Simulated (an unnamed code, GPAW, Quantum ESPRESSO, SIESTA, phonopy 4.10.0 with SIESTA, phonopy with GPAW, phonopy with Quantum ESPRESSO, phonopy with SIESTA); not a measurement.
# Li3SI (Pm-3m): zone-centre modes from displaced atoms, part 3 of 3

Is this structure of Li3SI (Pm-3m) stable at the zone centre, and do the programs agree?

Quantum ESPRESSO 7.5; DFT PBE, scalar-relativistic, plane waves, JTH PAW pseudopotentials (first level; the others are named where they enter).

So far, highest optical zone-centre mode (no LO-TO term) (cm⁻¹): step 5 (force constants by phonopy, Quantum ESPRESSO PBE (own cell)) 465; step 7 (force constants by phonopy, GPAW PBE) 481; step 10 (force constants by phonopy, SIESTA PBE SZP) 509.

The structure was built from a prototype and need not be the compound's stable phase.

### 13. Force constants by phonopy, SIESTA PBE TZP

Level of this step: DFT PBE, numerical atomic orbitals (TZP), PseudoDojo norm-conserving pseudopotentials converted to PSML (phonopy 4.10.0 with SIESTA).

The input, phonons.py:

```python
import numpy as np
import phonopy

ph = phonopy.load('phonopy_disp.yaml', produce_fc=False, is_nac=False)
f = np.load('forces.npy')
ph.forces = f - f.mean(axis=1, keepdims=True)
ph.produce_force_constants()
ph.symmetrize_force_constants()
ph.run_qpoints([[0, 0, 0]])
print('THz', np.round(ph.qpoints.frequencies[0], 3))
ph.set_irreps([0, 0, 0], degeneracy_tolerance=0.05)
ph.show_irreps()
```

The run is started by

```sh
$ python phonons.py
```

The program printed:

```text
THz [-1.528 -1.528 -1.528 -0.779 -0.779 -0.779 -0.     0.     0.     4.349
  4.349  4.349 14.8   14.8   14.8  ]

-------------------------------
  Irreducible representations
-------------------------------
q-point: [0. 0. 0.]
Point group: m-3m
Point group at q-point: m-3m

Original rotation matrices:

     1         2         3         4         5         6
 --------  --------  --------  --------  --------  --------
  1  0  0  -1  0  0   0 -1  0   0  1  0  -1  0  0   1  0  0
  0  1  0   0 -1  0   1  0  0  -1  0  0   0 -1  0   0  1  0
  0  0  1   0  0 -1   0  0  1   0  0 -1   0  0  1   0  0 -1

     7         8         9        10        11        12
 --------  --------  --------  --------  --------  --------
[...]
13        14        15        16        17        18
 --------  --------  --------  --------  --------  --------
[...]
37        38        39        40        41        42
[...]
43        44        45        46        47        48
[...]
Transformation matrix:

 1.000  0.000  0.000
 0.000  1.000  0.000
[...]
C2        sgd       C3        S6        C4        S4
[...]
C3        S6        C2        sgd       C3        S6
[...]
C4        S4        C3        S6        C4        S4
[...]
C3        S6        C2        sgd       C3        S6
 --------  --------  --------  --------  --------  --------
[...]
C2        sgd       C3        S6        C4        S4
 --------  --------  --------  --------  --------  --------
[...]
0  0 -1   0  0  1   0  0 -1   0  0  1   0  0 -1   0  0  1
  0 -1  0   0  1  0  -1  0  0   1  0  0   0  1  0   0 -1  0

Character table:

  1 (  -1.528): T1u
    ( 3,   0.0) ( 3, 180.0) ( 1,   0.0) ( 1, 180.0) ( 1, 180.0) ( 1,   0.0)
    ( 1,   0.0) ( 1, 180.0) ( 1, 180.0) ( 1,   0.0) ( 1, 180.0) ( 1,   0.0)
    ( 1, 180.0) ( 1,   0.0) ( 1, 180.0) ( 1,   0.0) ( 0,   0.0) ( 0,   0.0)
[...]
4 (  -0.779): T2u
[...]
7 (  -0.000): T1u
[...]
10 (   4.349): T1u
[...]
13 (  14.800): T1u
[...]
( 0,   0.0) ( 0,   0.0) ( 1, 180.0) ( 1,   0.0) ( 0,   0.0) ( 0,   0.0)
    ( 1, 180.0) ( 1,   0.0) ( 0,   0.0) ( 0,   0.0) ( 1,   0.0) ( 1, 180.0)
```

Numbers from this step:

```yaml
highest_optical_zone_centre_mode_no_lo_to_term: 493.7 cm⁻¹
lowest_optical_zone_centre_mode: -50.97 cm⁻¹
```

No LO-TO term; unit eigenvectors of the mass-weighted matrix. Modes at Γ, with each element's share of the kinetic energy (negative means imaginary):

| mode | frequency (cm⁻¹) | symmetry | I % | S % | Li % |
| --- | --- | --- | --- | --- | --- |
| 1 | -51.0 | T1u | 18 | 4 | 77 |
| 2 | -51.0 | T1u | 18 | 4 | 77 |
| 3 | -51.0 | T1u | 18 | 4 | 77 |
| 4 | -26.0 | T2u | 0 | 0 | 100 |
| 5 | -26.0 | T2u | 0 | 0 | 100 |
| 6 | -26.0 | T2u | 0 | 0 | 100 |
| 7 | 0.0 | T1u | 71 | 18 | 12 |
| 8 | 0.0 | T1u | 71 | 18 | 12 |
| 9 | 0.0 | T1u | 71 | 18 | 12 |
| 10 | 145.1 | T1u | 11 | 61 | 28 |
| 11 | 145.1 | T1u | 11 | 61 | 28 |
| 12 | 145.1 | T1u | 11 | 61 | 28 |
| 13 | 493.7 | T1u | 0 | 16 | 84 |
| 14 | 493.7 | T1u | 0 | 16 | 84 |
| 15 | 493.7 | T1u | 0 | 16 | 84 |

The highest optical mode goes from 465 cm⁻¹ in the first level to 494 cm⁻¹ in the same cell.

### 14. Side by side: Quantum ESPRESSO PBE JTH PAW 50 (own cell) and SIESTA PBE TZP

Numbers from this step:

```
root-mean-square difference : 29.16 cm⁻¹
largest difference          : 49.58 cm⁻¹
```

Optical modes, paired by symmetry label. Frequencies side by side, by row:

| q (reciprocal lattice) | mode | Quantum ESPRESSO PBE JTH PAW 50 (own cell) (cm⁻¹) | SIESTA PBE TZP (cm⁻¹) |
| --- | --- | --- | --- |
| 0 0 0 | 1 | -38.94 | -50.97 |
| 0 0 0 | 2 | -38.94 | -50.97 |
| 0 0 0 | 3 | -38.94 | -50.97 |
| 0 0 0 | 7 | 23.61 | -25.97 |
| 0 0 0 | 8 | 23.61 | -25.97 |
| 0 0 0 | 9 | 23.61 | -25.97 |
| 0 0 0 | 10 | 146.8 | 145.1 |
| 0 0 0 | 11 | 146.8 | 145.1 |
| 0 0 0 | 12 | 146.8 | 145.1 |
| 0 0 0 | 13 | 465.5 | 493.7 |
| 0 0 0 | 14 | 465.5 | 493.7 |
| 0 0 0 | 15 | 465.5 | 493.7 |

The largest difference on the solved modes is 49.6 cm⁻¹, 11 % of the first level's highest frequency, on a mode that goes from 24 to 26i cm⁻¹.

### 15. The ladder

Results are set side by side.

Optical modes at the zone centre, no LO-TO term. Levels:

| level | volume (Å³/atom) | highest (cm⁻¹) | median (cm⁻¹) | lowest optical (cm⁻¹) | imaginary modes |
| --- | --- | --- | --- | --- | --- |
| Quantum ESPRESSO PBE JTH PAW 50 (own cell) | 21.33 | 465.5 | 85.2 | -38.9 | 3 |
| GPAW PBE 650 | 21.33 | 481.2 | 81.2 | -35.8 | 3 |
| SIESTA PBE SZP | 21.33 | 508.6 | 40.7 | -68.3 | 6 |
| SIESTA PBE TZP | 21.33 | 493.7 | 59.6 | -51 | 6 |

The highest mode spans 465.5 to 508.6 cm⁻¹ over the rows.

### 16. Outcome

| Quantity | Value |
| --- | --- |
| space group after relaxation | Pm-3m |
| highest and lowest optical mode, Quantum ESPRESSO PBE JTH PAW 50 (own cell) | 466 and -39 cm⁻¹ |
| highest and lowest optical mode, GPAW PBE 650 | 481 and -36 cm⁻¹ |
| highest and lowest optical mode, SIESTA PBE SZP | 509 and -68 cm⁻¹ |
| highest and lowest optical mode, SIESTA PBE TZP | 494 and -51 cm⁻¹ |
| highest optical zone-centre mode (no LO-TO term) (first level) | 465.5 cm⁻¹ |

What this shows: With Quantum ESPRESSO PBE the optical modes of Li3SI at the zone centre run from 39i to 465 cm⁻¹, so the structure is a saddle point at this level. Without the LO-TO term the highest polar mode is the transverse one. In the first level's cell, GPAW PBE 650 misses Quantum ESPRESSO PBE JTH PAW 50 by 1.9 %, and SIESTA PBE SZP, the farthest, misses it by 11 % of its highest frequency (root mean square). Of the further levels SIESTA PBE SZP and SIESTA PBE TZP stand closest, 4.9 % apart by the same measure. Imaginary modes count as negative numbers here; near zero a small change of the force constants moves a frequency far, so these shares overstate differences in soft modes and another measure could rank the levels otherwise. Every level has imaginary modes at the zone centre, so this structure is a saddle point. No LO-TO term was added to the displaced-cell results, so polar modes near Γ lack their splitting. These are harmonic frequencies at zero temperature: anharmonic shifts and linewidths and thermal expansion are left out. Spin-orbit coupling is left out, which can matter for the heavy elements here. The structure is a hypothetical one, built on a prototype.

Wall times in the study that this comes from, which may hold more runs than are used here (PBE, Li3SI, 5 atoms, k-mesh 4×4×4), on shared hosts:

| program | run | cutoff | basis | supercell | hardware | wall time |
| --- | --- | --- | --- | --- | --- | --- |
| unnamed code | SCF | 420 eV | – | – | 2 threads of Arm Neoverse V1 | 1.6 s |

[Host names and launcher messages were left out of these logs when they were recorded.]

[Logs are printed without paths, hosts, clocks, repeated set-up lines and the standing remarks that a program may print on its own settings, such as how far it seeks lower states.]

[Hosts, paths, dates, database ids (printed as entryN), source tags and the programs' standing remarks are cut or masked in the printed files.]
